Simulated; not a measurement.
## PbTe, rock salt: band edges under a change of volume

How fast do the gaps move when the cell is scaled evenly? The geometries come from the semilocal relaxation. The symmetry of the cell is held, so distortions that would lower it, which this phase may prefer, aren't tested.

Calculated with an electronic-structure code, HSE06, PAW files of the set soft_1, cutoff 600 eV, Fermi–Dirac smearing 0.02 eV, k-mesh 5×5×5, no spin polarisation, no spin-orbit coupling.

Reference cell, relaxed at zero pressure with PBEsol (Fm-3m): a = 4.5563 Å, b = 4.5563 Å, c = 4.5563 Å, α = 60.00°, β = 60.00°, γ = 60.00°.

```
atom       x       y       z
  Pb  0.0000  0.0000  0.0000
  Te  0.5000  0.5000  0.5000
```

Levels are read on the k-mesh and along lines from Γ to X = (0.5, 0, 0.5), L = (0.5, 0.5, 0.5), K = (0.375, 0.375, 0.75) and W = (0.5, 0.25, 0.75) in the reciprocal basis of this cell (the letters only name these points), and count from the highest filled level.

| ln(V/V0) | gap (eV) | direct gap at Γ (eV) | lowest empty at L (eV) | lowest empty along Γ–K (Γ left out) (eV) | lowest empty at W (eV) |
| --- | --- | --- | --- | --- | --- |
| −0.0619 | 0.918 | 6.703 | 0.918 | 1.646 | 1.964 |
| −0.0202 | 1.043 | 6.480 | 1.043 | 1.714 | 2.050 |
| 0.0000 | 1.098 | 6.372 | 1.098 | 1.745 | 2.088 |
| 0.0198 | 1.149 | 6.267 | 1.149 | 1.774 | 2.122 |
| 0.0392 | 1.196 | 6.164 | 1.196 | 1.801 | 2.153 |
| 0.0583 | 1.239 | 6.064 | 1.239 | 1.826 | 2.181 |

**Question.** Fit the lowest empty level along Γ–K (Γ left out) and give it at ln(V/V0) = −0.0408, a row left out above.

A straight line through the 6 rows: the means are 0.005867 for ln(V/V0) and 1.751 for the level, Σ(Δx)² = 0.009361 and ΣΔxΔy = 0.01403, so the slope is 0.01403/0.009361 = 1.4993 and the intercept 1.751 − (1.4993)(0.005867) = 1.7422.

The slope is the volume deformation potential of this gap, 1.50 eV, as a mean over the range. The line gives 1.681 eV. The run itself gives 1.681 eV, so the estimate misses by 0.000 eV, a rounding's worth.

The gap lies below the direct one at Γ in every row. Spin-orbit coupling, left out here, changes the gap of such heavy-element compounds by as much as the gap itself.

Wall times in the study that this comes from, which may hold more runs than are used here (TePb, 2 atoms, cutoff 600 eV), all on 8 threads of Arm Neoverse V1, shared host:

| run | level | k-mesh | runs | wall time |
| --- | --- | --- | --- | --- |
| cell relaxation | PBEsol | 8×8×8 | 1 | 2.7 s |
| relaxation of atoms and bands | PBEsol | 8×8×8 | 7 | 2.2 to 2.7 s each |
| SCF and bands | HSE06 | 5×5×5 | 7 | 4.3 to 4.7 min each |

[Logs are printed without paths, hosts, clocks, repeated set-up lines and the standing remarks that a program may print on its own settings, such as how far it seeks lower states.]
